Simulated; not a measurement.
## Band gap of BAs (honeycomb monolayer) from density functionals to GW

Wanted: a ladder of band gaps for BAs (honeycomb monolayer), cheapest first.

Program: an electronic-structure code. Level of theory: density functionals, hybrids and G0W0, plane waves, PAW. Results are calculated unless marked as measured.

### 1. Set-up

The cell holds 2 atoms: 1 B and 1 As. Cell: a = 3.384 Å, b = 3.384 Å, c = 23.200 Å, α = 90.0°, β = 90.0°, γ = 120.0°. Vacuum lies along c.

The structure was relaxed with PBE. The runs that relaxed it are not among those shown. The default PAW set here is soft_2. Its files were made with PBE. The Coulomb interaction is cut off across the vacuum.

### 2. PBE on the 6×6×1 mesh

Levels along a band path, at the cheap level, show where the edges lie and whether the meshes to come will hold them.

This step: DFT, PBE, plane waves, PAW.

File input.yaml:

```yaml
crystal:
  lattice:
    - [3.3844929256, 0.0, 0.0]
    - [-1.6922464628, 2.9310568525, 0.0]
    - [0.0, 0.0, 23.2]
  atoms:
    - { symbol: B, position: [0.3333333333, 0.6666666667, 0.4998895178] }
    - { symbol: As, position: [0.6666666667, 0.3333333333, 0.5001104822] }
  periodic: [true, true, false]
kpoints:
  mp_grid: { grid: [6, 6, 1] }
  band_path:
    path:
      - [0, 0, 0]
      - [0.5, 0, 0]
      - [0.3333333333333, 0.3333333333333, 0]
      - [0, 0, 0]
    npoints: 10
hamiltonian:
  xc: pbe
scf:
  occupations: { method: fermi_dirac, width: 0.02 }
  n_extra_bands: 4
output:
  eigenvalues: true
  write_density: true
  write_potential: true
  elf: true
  volumetric_format: npy
```

On the command line:

```sh
$ dft run input.yaml --threads 3 --pin off --max-ram 92160MiB --backend cuda --events-out ev --progress --plain --runs-dir out --devices 1 --max-vram 13GiB  # rebuilt from the run's record
```

Numbers of over 12 decimals in the logs are rounded to 6 here.

Log:

```text
scf.n_extra_bands = 4 over 9 filled bands (N_el = 18.0): the run solves 13 bands
GPUs: using 1 of 1 available (devices: 1).
Engine: dft, x86_64-unknown-linux-gnu
Pseudopotentials: kind: paw
Pseudopotential: B, paw, valence charge 3, recommended cutoff 420 eV (normal), B.paw
Pseudopotential: As, paw, valence charge 15, recommended cutoff 420 eV (normal), As.paw
Functional definition: PBE
  parameter kappa = 0.804
  parameter beta = 0.066725
  exchange = pbe_x(kappa = kappa, mu = beta*pi^2/3)
  correlation = pbe_c(beta = beta)
device memory: the entry about to start is reckoned to put 2.3 GiB on a device that reports 48.4 GiB free (of which the cap on the GPU budget leaves the run 13.0 GiB)
GPU FFT provider: cuFFT
GPU libraries: cuBLAS 13.8.2, cuFFT 12.4.0, cuSOLVER 12.3.4
Crystal: 2 atoms, lattice volume = 230.147 Å³
Basis set: ecut = 420 eV, 4517 PW (Γ)
Bands: 13, of which v1, the nominal top of the filled ones, is band 9 counted from 1 (8 counted from 0)
Symmetry: 6 space group operations
Space group: P3m1 (ITA 156), of the structure as read, at distance tolerance 6.1e-5 Å
k-points: 7 of 36 (time reversal used)
Non-local potential: B, projectors of the file, l = 0: 2, l = 1: 2, l = 2: 1
Non-local potential: As, projectors of the file, l = 0: 2, l = 1: 2, l = 2: 3, l = 3: 1
PAW form: soft (Blöchl's): semilocal exchange-correlation on the pseudo side does not see the compensation charge
PAW one-centre angular grid: B, 110 points (default); XC on 64 Gauss nodes
PAW one-centre angular grid: As, 590 points (default); XC on 64 Gauss nodes
Initial density: superposition of atomic densities (neutral atoms: chi_scale 0, normalization atom), corrected by the library's trained network
Initial wavefunctions: pseudopotential atomic-orbital guess
GPU buffer pool allocated for 92160 grid points (all kernels)
GPU transforms: local potential and band sums: pruned to the plane-wave sphere, on 24×24×160
Functional: x = pbe(κ = 0.804, μ = 0.219515), c = pbe(β = 0.066725)
SCF iter   1: F=—  HF=-5011.327697 eV  |F-HF|=—  |Δ(HF+E_count)|=         —  Δρ=7.76e-4  dr2=1.09e-3  ethr=1.77e-3  ⟨swp⟩=9.4  Hψ=719  notcnv=0
preconditioner: auto → none  [insulator: Δε(μ)=0.726 eV  Ē_g=10.943 eV  σ=0.020 eV  W_gap=1.00  n_scr=12 (ndim 8)  ℏωp=6.9 eV  f_vac=0.805  D(μ)=0.00/eV (n_scr^D=0)  ε∞_Penn≈1.4]
SCF iter   2: F=—  HF=-5011.328821 eV  |F-HF|=—  |Δ(HF+E_count)|=   1.12e-3  Δρ=3.20e-4  dr2=1.79e-4  ethr=6.06e-6  ⟨swp⟩=4.6  Hψ=314  notcnv=0
SCF iter   3: F=—  HF=-5011.329522 eV  |F-HF|=—  |Δ(HF+E_count)|=   7.01e-4  Δρ=1.32e-4  dr2=3.89e-5  ethr=9.96e-7  ⟨swp⟩=3.3  Hψ=171  notcnv=0
SCF iter   4: F=—  HF=-5011.329648 eV  |F-HF|=—  |Δ(HF+E_count)|=   1.26e-4  Δρ=1.62e-5  dr2=5.66e-7  ethr=2.16e-7  ⟨swp⟩=3.7  Hψ=209  notcnv=0
SCF iter   5: F=—  HF=-5011.329648 eV  |F-HF|=—  |Δ(HF+E_count)|=   1.30e-7  Δρ=6.31e-6  dr2=1.08e-7  ethr=3.15e-9  ⟨swp⟩=2.9  Hψ=199  notcnv=0
SCF iter   6: F=—  HF=-5011.329648 eV  |F-HF|=—  |Δ(HF+E_count)|=   9.76e-8  Δρ=3.17e-6  dr2=1.26e-7  ethr=5.56e-10  ⟨swp⟩=7.3  Hψ=366  notcnv=0
iter 7 met the thresholds in force, and the SCF goes on: an eigenvalue changes by 10.28 meV, over its tolerance of 10.00 meV (output.eigenvalues, Limitations)
SCF iter   7: F=-5011.329648 eV  HF=-5011.329648 eV  |F-HF|=2.29e-8  |Δ(HF+E_count)|=   5.25e-8  Δρ=1.31e-6  dr2=4.05e-9  ethr=5.56e-10  ⟨swp⟩=3.1  Hψ=309  notcnv=0
SCF iter   8: F=-5011.329648 eV  HF=-5011.329648 eV  |F-HF|=2.18e-9  |Δ(HF+E_count)|=   2.64e-8  Δρ=2.63e-7  dr2=1.13e-10  ethr=2.25e-11  ⟨swp⟩=3.4  Hψ=399  notcnv=0
SCF 1 converged in 8 iterations: F = -5011.329648 eV  dr2 = 1.13e-10
[...]
device memory: the entry about to start is reckoned to put 1.1 GiB on a device that reports 48.6 GiB free (of which the cap on the GPU budget leaves the run 13.0 GiB)
NSCF: frozen V_eff on 31 k-points, pencils in batches of 32, up to order 60
WARN: The output density's exchange-correlation potential varies sharply where the density is thin. Do not read a vacuum level from v_tot or v_xc, or from such a field of the output density. On a cell that repeats whose density bears no net charge and no dipole along the vacuum's axis use v_es (v_loc + v_h of the components); under efield.dipole_correction with no amplitude use v_es + v_field, which holds any externa [...]
SCF converged after 8 iterations
an eigenvalue changed by more than its tolerance at an iteration that met the thresholds in force, so the SCF went on 1 time: the last check found none over its tolerance
Free energy (F): -5011.329648 eV
Harris-Foulkes:  -5011.329648 eV  (|F-HF|=2.18e-9)
Internal energy: -5011.329648 eV  (E = F + TS)
E sigma→0 (E₀):  -5011.329648 eV
Fermi energy:    -4.531093 eV
--- Per-component energies (eV) ---
  E_band       = -491.629319
  E_kinetic    = 149.298295
  E_local      = -17214.817377  (includes V_loc(G=0)·N_el)
  E_nonlocal   = -657.570604
  E_hartree    = 8559.767900
  E_xc         = -109.689388
  E_vxc        = -115.218052  (∫ρ·V_xc dr)
  E_paw        = -1915.182017  (= ΣΔE_a)
  E_vpaw       = 227.142203  (= ΣTr[D̂ρ^β])
  E_aug_tail   = 0.000004  (compensation charges beyond the density's cutoff)
  E_ewald      = 6176.863540
  E_smearing   = -0.000000  (= −TS)
  E_closure    = 0.000000  (closes the sum)
  Σ components = -5011.329648   (vs F -5011.329648, Δ=0.00e0)
--- Band table (eV; the first three rows and the last of 7) ---
  k-point 0: bands = [... 5 lower, -18.7268, -8.8248, -6.4474, -6.4474, -1.3037 (-1.3038°), -1.1152 (-1.1153°), -0.2589, -0.0926]
  k-point 1: bands = [... 5 lower, -18.3464, -8.4583, -8.3931, -7.1421, -1.2674 (-1.2674°), -0.7775 (-0.7777°), 0.2000, 0.9800]
  k-point 2: bands = [... 5 lower, -17.2868, -11.4522, -8.1194, -7.1683, -2.0915, -1.6149, 0.6112, 1.6443]
  k-point 6: bands = [... 5 lower, -15.8380, -12.8044, -10.8916, -4.9014, -4.1607, 1.5103, 1.6895, 3.5662]
  ° read free of the cell's end (the report's vacuum.weakly_bound_levels)
```

It took 7.4 s on 1 × NVIDIA H100 80GB HBM3 (shared by 6 runs) with 3 threads of AMD EPYC 7R13 (Zen 3), shared host; peak memory 0.97 GiB.

Reading the cycles: dr2 is the Hartree energy of the density residual (eV), the measure of convergence; HF is the Harris–Foulkes estimate of the energy, which meets the free energy F at convergence.

Numbers from this step:

| Quantity | Value |
| --- | --- |
| filled bands | 9 |
| gap | 0.7407 eV |
| valence top at | K |
| conduction bottom at | K |
| least direct gap | 0.7407 eV |
| cell height | 23.2 Å |
| thickness between outer atoms | 0.005126 Å |
| ionisation potential (top face) | 4.900 eV |
| electron affinity (top face) | 4.159 eV |

The gap is direct, at (0.333, 0.333, 0.000).

### 3. PBE+SOC on the 9×9×1 mesh

The many-body steps leave out spin-orbit coupling, so its effect is taken from a two-component run, with twice the bands.

This step: DFT, PBE with spin-orbit coupling, plane waves, PAW.

Edit input.yaml of step 2 so:

```diff
@@ -10,3 +10,3 @@
 kpoints:
-  mp_grid: { grid: [6, 6, 1] }
+  mp_grid: { grid: [9, 9, 1] }
   band_path:
@@ -22,3 +22,6 @@
   occupations: { method: fermi_dirac, width: 0.02 }
-  n_extra_bands: 4
+  n_extra_bands: 8
+magnetization:
+  noncollinear: true
+  spin_orbit: true
 output:
```

Log:

```text
[...]
GPUs: using 1 of 1 available (devices: 1).
[...]
non-collinear run that drives no moment, with spin-orbit: no starting moment large enough to seed its density (crystal.atoms[].spin), no starting occupations that ask for one, no magnetisation constraint and no magnetic field, so the semilocal B_xc is pinned to zero
[...]
GPU FFT provider: cuFFT
GPU libraries: cuBLAS 13.8.2, cuFFT 12.4.0, cuSOLVER 12.3.4
Crystal: 2 atoms, lattice volume = 230.147 Å³
Basis set: ecut = 420 eV, 4517 PW (Γ)
Bands: 26, of which v1, the nominal top of the filled ones, is band 18 counted from 1 (17 counted from 0)
Symmetry: 6 space group operations + 6 with time reversal
[...]
k-points: 12 of 81 (time reversal used)
Projection manifold: j_resolved (fully-relativistic pseudo-atomic orbitals)
[...]
GPU buffer pool allocated for 92160 grid points (all kernels)
[...]
Absolute magnetization: 0.0000 μB (∫|m|)
  site 0: m = (+0.0000, +0.0000, +0.0000) μB, |m| = 0.0000 μB  (R = 0.81 Å)
  site 1: m = (+0.0000, +0.0000, +0.0000) μB, |m| = 0.0000 μB  (R = 0.81 Å)
Free energy (F): -5011.468764 eV
[...]
Internal energy: -5011.468764 eV  (E = F + TS)
E sigma→0 (E₀):  -5011.468764 eV
Fermi energy:    -4.530811 eV
[...]
--- Band table (eV; the first three rows and the last of 12) ---
  k-point 0: bands = [... 14 lower, -6.5169, -6.5169, -6.3729, -6.3729, -1.3011 (-1.3012°), -1.3011 (-1.3012°), -1.1130 (-1.1131°), -1.1130 (-1.1131°), ... 4 higher]
  k-point 1: bands = [... 14 lower, -7.4982, -7.4978, -6.7909, -6.7909, -1.1058 (-1.1059°), -1.1058 (-1.1058°), -0.9674 (-0.9675°), -0.9674 (-0.9675°), ... 4 higher]
  k-point 2: bands = [... 14 lower, -8.0691, -8.0688, -7.4943, -7.4943, -1.5586, -1.5584, -0.4179 (-0.4181°), -0.4176 (-0.4178°), ... 4 higher]
  k-point 11: bands = [... 14 lower, -10.9524, -10.8296, -4.9101, -4.9080, -4.1542, -4.1509, 1.5089, 1.5148, ... 4 higher]
  ° read free of the cell's end (the report's vacuum.weakly_bound_levels)
[key lines of the parts left out:]
SCF converged after 8 iterations
Magnetization: |M| = 0.0000 μB,  M = (+0.0000, +0.0000, +0.0000) μB
```

Elapsed: 9.2 s, on 1 × NVIDIA H100 80GB HBM3 (shared by 6 runs) with 3 threads; peak memory 1.1 GiB.

Numbers from this step:

```
filled bands                    : 18
gap                             : 0.7539 eV
valence top at                  : K
conduction bottom at            : K
least direct gap                : 0.7539 eV
cell height                     : 23.2 Å
thickness between outer atoms   : 0.005126 Å
ionisation potential (top face) : 4.906 eV
electron affinity (top face)    : 4.152 eV
```

The gap stands +0.01 eV against PBE, no more than the change of mesh can make.

### 4. HSE06 on the 6×6×1 mesh

The screened hybrid is the usual rung above semilocal functionals: a quarter of exact exchange, cut off beyond a few ångström.

This step: DFT, HSE06, plane waves, PAW.

File input.yaml:

```yaml
crystal:
  lattice:
    - [3.3844929256, 0.0, 0.0]
    - [-1.6922464628, 2.9310568525, 0.0]
    - [0.0, 0.0, 23.2]
  atoms:
    - { symbol: B, position: [0.3333333333, 0.6666666667, 0.4998895178] }
    - { symbol: As, position: [0.6666666667, 0.3333333333, 0.5001104822] }
  periodic: [true, true, false]
kpoints:
  mp_grid: { grid: [6, 6, 1] }
  band_path:
    path: [[0.0, 0.0, 0.0], [0.5, 0.0, 0.0], [0.3333333333, 0.3333333333, 0.0]]
    npoints: 1
hamiltonian:
  xc: hse06
scf:
  occupations: { method: fixed }
  n_extra_bands: 4
  convergence: { dr2_threshold: 1.0e-10 }
output:
  eigenvalues: true
```

Log:

```text
[...]
GPUs: using 1 of 1 available (devices: 1).
[...]
davidson cushion auto → on  (no smearing: the cushion is to keep the highest requested band from converging to the state above it; pin scf.eigensolver.cushion to override)
[...]
GPU FFT provider: cuFFT
GPU libraries: cuBLAS 13.8.2, cuFFT 12.4.0, cuSOLVER 12.3.4
Crystal: 2 atoms, lattice volume = 230.147 Å³
Basis set: ecut = 420 eV, 4517 PW (Γ)
[...]
--- Band table (eV; the first three rows and the last of 7) ---
  k-point 0: bands = [... 5 lower, -20.6013, -9.7051, -7.1264, -7.1264, -1.1309, -0.5197, -0.1764, 0.3887]
  k-point 1: bands = [... 5 lower, -20.1758, -9.2807, -9.2064, -7.8692, -0.8071, -0.6166, 0.2975, 1.0240]
  k-point 2: bands = [... 5 lower, -18.9814, -12.6070, -8.9359, -7.7848, -1.7065, -1.2267, 0.7834, 1.7427]
  k-point 6: bands = [... 5 lower, -17.2935, -14.2067, -11.9372, -5.2184, -4.0464, 1.7744, 2.3948, 3.9531]
  the weakly bound empty levels are not read free of the cell's end (exact_exchange)
[key lines of the parts left out:]
Free energy (F): -5012.593831 eV
Fermi energy:    -5.218364 eV
```

Wall time 18 s (1 × NVIDIA H100 80GB HBM3 (shared by 6 runs) with 3 threads); peak memory 1.4 GiB; 18 s of CPU time.

This step gave:

```
gap                             : 1.172 eV
valence top at                  : K
conduction bottom at            : K
least direct gap                : 1.172 eV
ionisation potential (top face) : 5.217 eV
electron affinity (top face)    : 4.045 eV
```

The gap stands +0.43 eV against PBE.

### 5. PBE0 on the 6×6×1 mesh

PBE0 differs from HSE06 by long-range exchange, so the pair shows what that tail is worth.

This step: DFT, PBE0, plane waves, PAW.

Edit input.yaml of step 4 so:

```diff
@@ -15,3 +15,3 @@
 hamiltonian:
-  xc: hse06
+  xc: pbe0
 scf:
@@ -19,3 +19,2 @@
   n_extra_bands: 4
-  convergence: { dr2_threshold: 1.0e-10 }
 output:
```

Log:

```text
[...]
GPUs: using 1 of 1 available (devices: 1).
[...]
GPU FFT provider: cuFFT
GPU libraries: cuBLAS 13.8.2, cuFFT 12.4.0, cuSOLVER 12.3.4
Crystal: 2 atoms, lattice volume = 230.147 Å³
Basis set: ecut = 420 eV, 4517 PW (Γ)
Bands: 13, of which v1, the nominal top of the filled ones, is band 9 counted from 1 (8 counted from 0)
Symmetry: 6 space group operations
[...]
k-points: 7 of 36 (time reversal used)
[...]
--- Band table (eV; the first three rows and the last of 7) ---
  k-point 0: bands = [... 5 lower, -21.0358, -10.1298, -7.4915, -7.4915, -0.8289, -0.1628, -0.0082, 0.6111]
  k-point 1: bands = [... 5 lower, -20.6098, -9.6715, -9.6258, -8.2415, -0.4528, -0.3095, 0.4696, 1.0851]
  k-point 2: bands = [... 5 lower, -19.4143, -13.0269, -9.3185, -8.1861, -1.3467, -0.8478, 1.0875, 1.9189]
  k-point 6: bands = [... 5 lower, -17.7225, -14.6308, -12.3574, -5.5146, -3.7569, 2.1323, 2.7844, 4.3152]
  the weakly bound empty levels are not read free of the cell's end (exact_exchange)
[key lines of the parts left out:]
Free energy (F): -5012.601148 eV
Fermi energy:    -5.514639 eV
```

It took 11 s on 1 × NVIDIA H100 80GB HBM3 (shared by 6 runs) with 3 threads; peak memory 1.4 GiB.

Numbers from this step:

```
gap                             : 1.758 eV
valence top at                  : K
conduction bottom at            : K
least direct gap                : 1.758 eV
ionisation potential (top face) : 5.514 eV
electron affinity (top face)    : 3.756 eV
```

The gap stands +1.02 eV against PBE.

(Part 1 of 2 ends here.)

[Paths, hosts, dates, memory and timing lines, banners, echoed tables and standing remarks are left out of the program output.]

[Logs are printed without paths, hosts, clocks, repeated set-up lines and the standing remarks that a program may print on its own settings, such as how far it seeks lower states.]

[Runs of the session that timed out or met a known fault of the program may be left out.]

[Cells called generated may have been cut or substituted from an entry of the Crystallography Open Database or the Materials Project.]

[Hosts, paths, dates, database ids (printed as entryN), source tags and the programs' standing remarks are cut or masked in the printed files.]
